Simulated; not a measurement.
# λ, α²F and ρ(T) of B2Ru (Pmmn), part 2 of 3

Question: is the lattice of B2Ru (Pmmn) stable, and if so, what are its coupling constant and resistivity?

DFT LDA, scalar-relativistic, plane waves, PAW; PAW set soft_1.

So far. Step 4 (Relaxation): The largest force is now 0.0024 eV/Å and the largest stress component 0.019 GPa. Step 5 (Relaxing tightly for phonons): The largest force is now 9.2e-5 eV/Å and the largest stress component 0.0033 GPa, small enough for phonons. The relaxed cell has a, b, c = 2.832, 4.597, 4.000 Å (conventional setting).

## 6. Resistivity: q 2×2×2, k 6×4×4, scattering 8×8×8

The cheapest meshes give a first estimate and the cost of a run.

File input.yaml:

```yaml
crystal:
  lattice:
    - [2.8317483568, 0.0, 0.0]
    - [0.0, 4.596853433, 0.0]
    - [0.0, 0.0, 4.0004511246]
  atoms:
    - { symbol: B, position: [0.0, 0.8043257952, 0.3627437503] }
    - { symbol: B, position: [0.0, 0.1956742048, 0.3627437503] }
    - { symbol: B, position: [0.5, 0.3043257952, 0.6372562497] }
    - { symbol: B, position: [0.5, 0.6956742048, 0.6372562497] }
    - { symbol: Ru, position: [0.0, 0.0, 0.8486016703] }
    - { symbol: Ru, position: [0.5, 0.5, 0.1513983297] }
kpoints:
  mp_grid: { grid: [6, 4, 4] }
hamiltonian:
  xc: lda
  pseudopotentials: { kind: paw, paw: { folder: soft_1 }, xc_functional: pbe }
scf:
  occupations: { method: methfessel_paxton, width: 0.2 }
output:
  eigenvalues: true
phonons:
  method: dfpt
  qmesh: [2, 2, 2]
  temperatures: { t_max: 1000, t_step: 50 }
  qpath:
    path:
      - [[0.0, 0.0, 0.0], [0.5, 0.0, 0.0], [0.5, 0.5, 0.0], [0.0, 0.5, 0.0], [0.0, 0.0, 0.0], [0.0, 0.0, 0.5], [0.5, 0.0, 0.5], [0.5, 0.5, 0.5], [0.0, 0.5, 0.5], [0.0, 0.0, 0.5]]
      - [[0.5, 0.0, 0.0], [0.5, 0.0, 0.5]]
      - [[0.0, 0.5, 0.0], [0.0, 0.5, 0.5]]
      - [[0.5, 0.5, 0.0], [0.5, 0.5, 0.5]]
    npoints: 10
  electrical_resistivity:
    mesh: [8, 8, 8]
    temperatures: [20.0, 50.0, 80.0, 100.0, 150.0, 200.0, 273.0, 300.0, 400.0, 500.0, 600.0, 800.0]
  superconductivity: { mesh: [8, 8, 8], eliashberg_equations: false }
  electron_occupations: "off"
```

Command:

```sh
dft run input.yaml --threads 8 --pin off --max-ram 20480MiB --backend cpu --events-out ev --progress --plain --runs-dir out
```

Numbers of over 12 decimals in the logs are rounded to 6 here.

Log:

```text
Warning: phonons: the dynamical matrix that this run interpolates holds no multipole term above the dipole-dipole one, and a site of this crystal is no centre of inversion, so its interpolated transverse optical and acoustic branches and sound speeds can stay off near Gamma, and the density of states and the thermodynamics with them. What a run solves at a wave vector of phonons.qpoints, Gamma apart, where the deck admits one, is free of this, and under fd what a larger phonons.supercell samples
[...]
Crystal: 6 atoms, lattice volume = 52.074 Å³
Basis set: ecut = 420 eV, 1003 PW (Γ), exchange–correlation on 40×64×54 points (8 copies of the dense FFT grid, shifted against one another)
Bands: 28, of which v1, the nominal top of the filled ones, is band 22 counted from 1 (21 counted from 0)
Symmetry: 8 space group operations
k-points: 36 of 96
[...]
SCF iter   1: F=—  HF=-12124.747337 eV  |F-HF|=—  |Δ(HF+E_count)|=         —  Δρ=2.06e-1  dr2=3.64e1  ethr=3.10e-3  ⟨swp⟩=5.1  Hψ=4081  notcnv=0
[...]
SCF iter  10: F=-12117.617859 eV  HF=-12117.617859 eV  |F-HF|=3.64e-12  |Δ(HF+E_count)|=  1.20e-10  S|Δr|=    0.00e0  Δρ=9.11e-8  dr2=2.34e-12  ethr=1.00e-12  ⟨swp⟩=7.4  Hψ=5320  notcnv=0
SCF 1 converged in 10 iterations: F = -12117.617859 eV  dr2 = 2.34e-12
[...]
SCF iter   1: F=—  HF=-12117.617858 eV  |F-HF|=—  |Δ(HF+E_count)|=         —  Δρ=6.55e-7  dr2=2.00e-10  ethr=1.30e-7  ⟨swp⟩=3.6  Hψ=6745  notcnv=0
eigensolver tolerance schedule: the retry pair's looser diagonalisation over-reported the residual by 287113.96 of it (diagonalisation noise at an unbounded share of the residual, at the tolerance the schedule requests for it); recorded, not acted on — ethr = c·dr2/N_el stays at c = 1.0e-1
[...]
SCF iter   2: F=—  HF=-12117.617859 eV  |F-HF|=—  |Δ(HF+E_count)|=   1.24e-6  S|Δr|=    0.00e0  Δρ=2.84e-7  dr2=3.04e-11  ethr=1.00e-12  ⟨swp⟩=3.9  Hψ=2906  notcnv=0
[...]
SCF iter   4: F=-12117.617859 eV  HF=-12117.617859 eV  |F-HF|=1.82e-12  |Δ(HF+E_count)|=  1.82e-12  S|Δr|=    0.00e0  Δρ=8.99e-8  dr2=3.32e-12  ethr=1.00e-12  ⟨swp⟩=2.0  Hψ=1944  notcnv=0
SCF 2 converged in 4 iterations: F = -12117.617859 eV  dr2 = 3.32e-12
phonons: the bands overlap, so this run is a metal and interpolates without the dipole-dipole term. If the crystal is really an insulator or semiconductor, its LO-TO splitting is missing
NSCF: frozen V_eff on 36 k-points
[...]
DFPT response loops at q = (0, 0, 0) (fractional): preconditioner auto → Kerker (q_TF=auto, 2.653 Å⁻¹) (partly filled bands, converged f_vac=0.000); β = 1.00, the filter's whole step (`scf.mixing.beta` (0.50) is not read by the response loops under this deck's `scf.mixing.preconditioner`; to damp them name `kerker` or `kerker_dos`, under which they read `scf.mixing.beta`, and type it under 1.00, their step now; both keys bind the ground state too); Broyden in place of MSR1
[...]
SCF iter   1: F=—  HF=-12124.747337 eV  |F-HF|=—  |Δ(HF+E_count)|=         —  Δρ=2.06e-1  dr2=3.64e1  ethr=3.10e-3  ⟨swp⟩=5.1  Hψ=4081  notcnv=0
[...]
SCF iter  10: F=-12117.617859 eV  HF=-12117.617859 eV  |F-HF|=3.64e-12  |Δ(HF+E_count)|=  1.18e-10  S|Δr|=    0.00e0  Δρ=9.10e-8  dr2=2.32e-12  ethr=1.00e-12  ⟨swp⟩=1.9  Hψ=2971  notcnv=0
SCF 3 converged in 10 iterations: F = -12117.617859 eV  dr2 = 2.32e-12
[...]
SCF converged after 10 iterations
Stability not checked: this state was not tested for a lower state beside it, because cold or Methfessel-Paxton smearing, or corrected tetrahedra, fill the levels in a way that the test cannot read (fill_not_monotonic; see scf.lower_state_search)
Free energy (F): -12117.617859 eV
[...]
Internal energy: -12117.619374 eV  (E = F + TS)
E sigma→0 (E₀):  -12117.618238 eV
Entropy (-TS):   0.001515 eV (0.253 meV/atom)
Fermi energy:    18.004725 eV
[...]
--- Band table (eV; the first three rows and the last of 36) ---
  k-point 0: bands = [... 18 lower, 14.9041, 15.7848, 16.1887, 16.8191, 18.0315, 19.9303, 22.1459, 22.2572, ... 2 higher]
  k-point 1: bands = [... 18 lower, 14.3274, 15.9412, 16.2013, 16.3061, 18.8365, 19.2771, 20.9294, 22.2029, ... 2 higher]
  k-point 2: bands = [... 18 lower, 15.3706, 15.4549, 16.0885, 16.1228, 17.4300, 18.8302, 20.9610, 22.1611, ... 2 higher]
  k-point 35: bands = [... 18 lower, 14.7546, 14.7546, 15.4829, 15.4829, 18.9949, 18.9949, 19.1353, 19.1353, ... 2 higher]
--- Phonons (Γ-DFPT): 6 representative perturbations + reference (Σ response iterations 23) ---
  ASR residual: 6.298e-5 → 0.000e0 eV/Å²; symmetrization residual: 1.436e-7 eV/Å²
  ASR residual per site (eV/Å²): 1.23e-5 1.23e-5 1.23e-5 1.23e-5 6.30e-5 6.30e-5
  Γ frequencies (cm⁻¹): 0.00 0.00 0.00 137.55 232.75 284.19 439.06 444.87 463.90 565.41 586.45 650.05 668.18 676.11 690.59 710.13 718.26 853.74
--- Phonons (arbitrary-q DFPT): 8 irreducible q on the 2×2×2 mesh ---
  q = [0.0000, 0.0000, 0.0000] (star 1, of the zone-centre solve; hermiticity 9.76e-9, symmetrization 1.35e-14): -0.00 -0.00 0.00 137.55 232.75 284.19 439.06 444.87 463.90 565.41 586.45 650.05 668.18 676.11 690.59 710.13 718.26 853.74
  q = [0.0000, 0.0000, -0.5000] (star 1, 6 solved perturbations in 228 linear systems a pass and spin channel, the states on 40 of 96 k-point pairs; hermiticity 1.27e-8, symmetrization 2.02e-14): 86.57 170.72 180.57 206.39 243.70 275.20 421.45 427.89 470.29 597.97 618.43 622.12 638.76 658.04 658.52 697.99 777.11 845.65
[...]
sum rule: each row above includes the acoustic sum rule's correction from the zone centre's row sums; it moved no ω² by more than (0.56 cm⁻¹)²
  mesh force constants: q→R imaginary residual 0.00e0; ASR residual 6.298e-5 → 0.000e0 eV/Å²; symmetrization residual 7.105e-15 eV/Å²
  interpolated dispersion: 124 rows × 18 modes
  density of states and harmonic sums: on the 22×14×16 q-mesh, interpolated from the force constants of a 2×2×2 supercell (no non-analytic term)
  largest difference from the sums on the solved wave vectors: F 5.06e-2 eV, S 8.28e-5 and C_V 3.23e-5 eV/K
  zero-point energy: 0.545341 eV/cell   skipped modes (ω ≤ 0): 3   left out of the sums: 3.38e-5 of the cell's modes: C_V's classical limit lies that fraction below 3 k_B per atom; for a crystal, a wire or a layer, F and S can be off by more, and a phonons.interpolated_qmesh denser along its periods is the remedy for the sampling
--- Electrical resistivity: potentials and phonons of a 2×2×2 supercell ---
  scattering by harmonic phonons alone, with no dipole-dipole term; scattering by other electrons, impurities, surfaces and spin disorder is left out, and so is spin–orbit coupling
  the resistivity is that of a variational response, whose dependence on the energy is improved iteratively
  at the Fermi level of each mesh (of a tensor a third of its trace):
           mesh   spin    states/(eV spin)  plasma energy (eV)         λ      λ_tr    ħω_log (meV)
          8×8×8                     0.7976              3.7118    0.3952    0.4584          33.486
          4×4×4                     0.6192              3.7137    0.3771    0.3852          33.217
  resistivity on the deck's mesh, µΩ·cm:
     T (K)       trace/3  mesh converged            xx            yy            zz    lowest order   relaxation time
     20.00     2.5532e-3              no     2.7581e-3     2.7223e-3     2.1792e-3       1.2054e-2         4.6424e-3
     50.00     3.6100e-1              no     4.2824e-1     3.3076e-1     3.2400e-1       6.8909e-1         4.0143e-1
     80.00      2.0687e0              no      2.3309e0      1.9732e0      1.9020e0        2.9056e0          2.0560e0
    100.00      3.8651e0              no      4.2578e0      3.7351e0      3.6023e0        4.8688e0          3.7027e0
    150.00      9.2072e0              no      9.8426e0      8.8991e0      8.8798e0        1.0344e1          8.5346e0
    200.00      1.4855e1              no      1.5577e1      1.4237e1      1.4752e1        1.6167e1          1.3707e1
    273.00      2.3221e1              no      2.3776e1      2.2055e1      2.3830e1        2.4952e1          2.1476e1
    300.00      2.6305e1              no      2.6728e1      2.4934e1      2.7255e1        2.8230e1          2.4360e1
    400.00      3.7550e1              no      3.7254e1      3.5465e1      3.9930e1        4.0346e1          3.4912e1
    500.00      4.8441e1              no      4.7144e1      4.5779e1      5.2400e1        5.2367e1          4.5160e1
    600.00      5.9020e1              no      5.6465e1      5.5932e1      6.4661e1        6.4343e1          5.5124e1
    800.00      7.9451e1              no      7.3637e1      7.5990e1      8.8727e1        8.8409e1          7.4395e1
  mean free path at 20 K (of a tensor a third of its trace): 113438 nm by what each carries, 72498 by the Fermi surface alone
  Hall coefficient in a weak field at 20 K (a third of the trace): -2.512e-10 m³/C (how far it moves between the two finest meshes is not known); by each state's relaxation time: 4.664e-11 m³/C; by a constant relaxation time: 3.286e-10 m³/C
[...]
the resistivity times a path that all electrons share, by the Fermi surface of the deck's mesh alone (a third of the trace): 1.834e-15 Ω·m²
  not converged in the mesh (λ; λ_tr; the resistivity at 20 K by 99.99 %; the resistivity at 50 K by 123.11 %; the resistivity at 80 K by 110.96 %; the resistivity at 100 K by 104.54 %; the resistivity at 150 K by 97.15 %; the resistivity at 200 K by 95.76 %; the resistivity at 273 K by 96.84 %; the resistivity at 300 K by 97.12 %; the resistivity at 400 K by 97.70 %; the resistivity at 500 K by 97.26 %; the resistiv [...]
  vibrations of 8 cells: unjudged by the run; compare a larger repeat
  the changes of the potential over all sites missed a rigid shift's by 0.00 % (the site terms' by 0.01 %)
  between the force constants' wavevectors the phonons are obtained by Fourier interpolation alone: phonons.electron_occupations is off
--- Superconductivity: potentials and phonons of a 2×2×2 supercell ---
  pairing by harmonic phonons, in the closed forms alone; spin fluctuations are left out, and so is spin–orbit coupling
           mesh         λ    ħω_log (meV)  μ* declared at (meV)
          8×8×8    0.3952          33.486               46.229
          4×4×4    0.3771          33.217               48.456
  λ by the species' shares of the modes' patterns: B 0.1049, Ru 0.2903
  transition temperature on the deck's mesh (K), isotropic and anisotropic, restricted to the Fermi surface (FSR) and over the full bandwidth (FBW), and the last with the density of states resolved in a narrower window:
        μ*   McMillan   Allen–Dynes      iso. FSR      iso. FBW    aniso. FSR    aniso. FBW  narrow window
      0.08      2.389         2.433             -             -             -             -              -
      0.10      1.521         1.546             -             -             -             -              -
      0.12      0.883         0.897             -             -             -             -              -
      0.13      0.645         0.654             -             -             -             -              -
      0.14      0.454         0.460             -             -             -             -              -
      0.16      0.197         0.200             -             -             -             -              -
      0.20      0.016         0.016             -             -             -             -              -
  not judged without the Eliashberg equations: between neighbouring meshes, the two finest first, λ moves by 4.58 %
  vibrations of 8 cells: unjudged by the run; compare a larger repeat
[...]
```

Elapsed: 78 s, on 8 threads of Arm Neoverse V2, shared host; peak memory 1.1 GiB.

The column dr2 measures how far the density is from self-consistency, as an energy; F and HF (Harris–Foulkes) agree once it is small.

This step gave:

```yaml
zero_point_energy: 0.5453 eV/cell
share_of_imaginary_modes_in_the_plain_interpolation_between_solved_wavevectors: 0
highest_frequency_solved_or_plainly_interpolated: 853.7 cm⁻¹
debye_temperature_second_moment: 992 K
resistivity_at_300_k: 26.31 μΩ cm, mean of the axes
coupling_constant_lambda: 0.3952
density_of_states_at_the_fermi_level: 0.7976 states/eV a spin and cell
log_mean_phonon_energy_omega_log: 33.49 meV
transport_coupling_constant_lambda_tr: 0.4333, 0.4772, 0.4646 (xx, yy, zz)
drude_plasma_energy: 3.454, 3.971, 3.693 eV (xx, yy, zz)
resistivity_times_mean_free_path: 22.03, 14.98, 18 × 10⁻¹⁶ Ω m² (xx, yy, zz)
second_moment_phonon_energy_omega: 46.23 meV
```

The Eliashberg function α²F has structure finer than the step of the table below, so its rows give means over 2.5 meV, whole bins alone (the curve runs from 0.413 to 105 meV). Peaks (meV: height): α²F 24.39: 0.248, 31.01: 0.285, 35.15: 0.541, 68.22: 0.122, 85.59: 0.306, 89.72: 0.232; α²F tr 24.39: 0.366, 31.01: 0.322, 34.32: 0.398, 68.22: 0.0958, 78.15: 0.0785, 85.59: 0.290.

Eliashberg function α²F against phonon energy; means over each step:

```tsv
phonon energy (meV)	α²F	α²F tr
2.5	1.8e-5	1.8e-5
5.0	3.5e-4	3.5e-4
7.5	0.00157	0.00183
10.0	0.00593	0.00815
12.5	0.0162	0.0248
15.0	0.0250	0.0407
17.5	0.0523	0.0713
20.0	0.116	0.155
22.5	0.205	0.290
25.0	0.192	0.281
27.5	0.142	0.182
30.0	0.246	0.281
32.5	0.228	0.216
35.0	0.360	0.269
37.5	0.00840	0.0115
40.0	0	0
42.5	0	0
45.0	0	0
47.5	0	0
50.0	0	0
52.5	0.00270	0.00467
55.0	0.0302	0.0377
57.5	0.0569	0.0573
60.0	0.0451	0.0469
62.5	0.0278	0.0265
65.0	0.0332	0.0316
67.5	0.0805	0.0680
70.0	0.0516	0.0399
72.5	0.0237	0.0245
75.0	0.0463	0.0555
77.5	0.0634	0.0721
80.0	0.0524	0.0508
82.5	0.0775	0.105
85.0	0.210	0.228
87.5	0.236	0.235
90.0	0.179	0.172
92.5	0.126	0.123
95.0	0.0873	0.0959
97.5	0.0404	0.0376
100.0	0.0216	0.0228
102.5	0.0132	0.0173
```

Resistivity, by row:

```tsv
T (K)	ρ_xx (μΩ cm)	ρ_yy	ρ_zz	ρ by Ziman's lowest order, mean	ρ by relaxation times, mean	within 2 % of the coarser mesh
20	0.002758	0.002722	0.002179	0.01205	0.004642	no
50	0.4282	0.3308	0.324	0.6891	0.4014	no
80	2.331	1.973	1.902	2.906	2.056	no
100	4.258	3.735	3.602	4.869	3.703	no
150	9.843	8.899	8.88	10.34	8.535	no
200	15.58	14.24	14.75	16.17	13.71	no
273	23.78	22.05	23.83	24.95	21.48	no
300	26.73	24.93	27.25	28.23	24.36	no
400	37.25	35.47	39.93	40.35	34.91	no
500	47.14	45.78	52.4	52.37	45.16	no
600	56.47	55.93	64.66	64.34	55.12	no
800	73.64	75.99	88.73	88.41	74.4	no
```

By its own test the run is not converged in the mesh. λ = 0.395 and 26.3 μΩ cm at 300 K. The run's own test puts 97 % between its two finest meshes on the component of the resistivity at 300 K that moves most, so it is not converged.

## 7. Resistivity: q 2×2×2, k 8×6×6, scattering 12×8×8

The next rung changes the k mesh of the density and its response; the scattering mesh, which samples the Fermi surface.

Changes to input.yaml since step 6:

```diff
@@ -13,3 +13,3 @@
 kpoints:
-  mp_grid: { grid: [6, 4, 4] }
+  mp_grid: { grid: [8, 6, 6] }
 hamiltonian:
@@ -33,5 +33,4 @@
   electrical_resistivity:
-    mesh: [8, 8, 8]
+    mesh: [12, 8, 8]
     temperatures: [20.0, 50.0, 80.0, 100.0, 150.0, 200.0, 273.0, 300.0, 400.0, 500.0, 600.0, 800.0]
-  superconductivity: { mesh: [8, 8, 8], eliashberg_equations: false }
-  electron_occupations: "off"
+  superconductivity: { mesh: [12, 8, 8] }
```

Log:

```text
[...]
Crystal: 6 atoms, lattice volume = 52.074 Å³
Basis set: ecut = 420 eV, 1003 PW (Γ), exchange–correlation on 40×64×54 points (8 copies of the dense FFT grid, shifted against one another)
Bands: 28, of which v1, the nominal top of the filled ones, is band 22 counted from 1 (21 counted from 0)
Symmetry: 8 space group operations
k-points: 80 of 288
[...]
gaps at the Fermi level over the full bandwidth under μ* = 0.1, 0.443 K: 0.081 to 0.416 meV
[...]
not converged in the mesh (λ, the transition temperature): between neighbouring meshes, the two finest first, λ moves by 14.86 % and the anisotropic transition temperature over the full bandwidth at μ* = 0.13 by 76.44 %; converged means that the two finest part by at most 2.00 % and 5.00 %
  vibrations of 8 cells: unjudged by the run; compare a larger repeat
[...]
[key lines of the parts left out:]
SCF converged after 11 iterations
Free energy (F): -12117.612311 eV
Fermi energy:    18.071060 eV
```

Elapsed: 2.4 min, on 8 threads; peak memory 1.3 GiB; 17 min of CPU time.

This step gave:

```
zero point energy                                 : 0.5441 eV/cell
highest frequency, solved or plainly interpolated : 850.9 cm⁻¹
Debye temperature (second moment)                 : 990 K
resistivity at 300 K                              : 24.82 μΩ cm, mean of the axes
coupling constant λ                               : 0.3817
density of states at the Fermi level              : 0.7412 states/eV a spin and cell
log mean phonon energy ħω_log                     : 33.42 meV
transport coupling constant λ_tr                  : 0.3775, 0.4527, 0.4391 (xx, yy, zz)
Drude plasma energy                               : 3.573, 3.907, 3.688 eV (xx, yy, zz)
resistivity times mean free path                  : 21.69, 15.27, 17.44 × 10⁻¹⁶ Ω m² (xx, yy, zz)
second-moment phonon energy ħω₂                   : 46.26 meV
```

By its own test the run is not converged in the mesh. λ = 0.382 and 24.8 μΩ cm at 300 K, against 0.395 and 26.3 in the run with q 2×2×2, k 6×4×4, scattering 8×8×8 (-3.4 % and -5.7 %). The run's own test puts 104 % between its two finest meshes on the component of the resistivity at 300 K that moves most, more than that change. By the run's own test λ moves by 15 % between its two finest scattering meshes.

[end of part 2 of 3]

[Logs are printed without paths, hosts, clocks, repeated set-up lines and the standing remarks that a program may print on its own settings, such as how far it seeks lower states.]

[Hosts, paths, dates, database ids (printed as entryN), source tags and the programs' standing remarks are cut or masked in the printed files.]
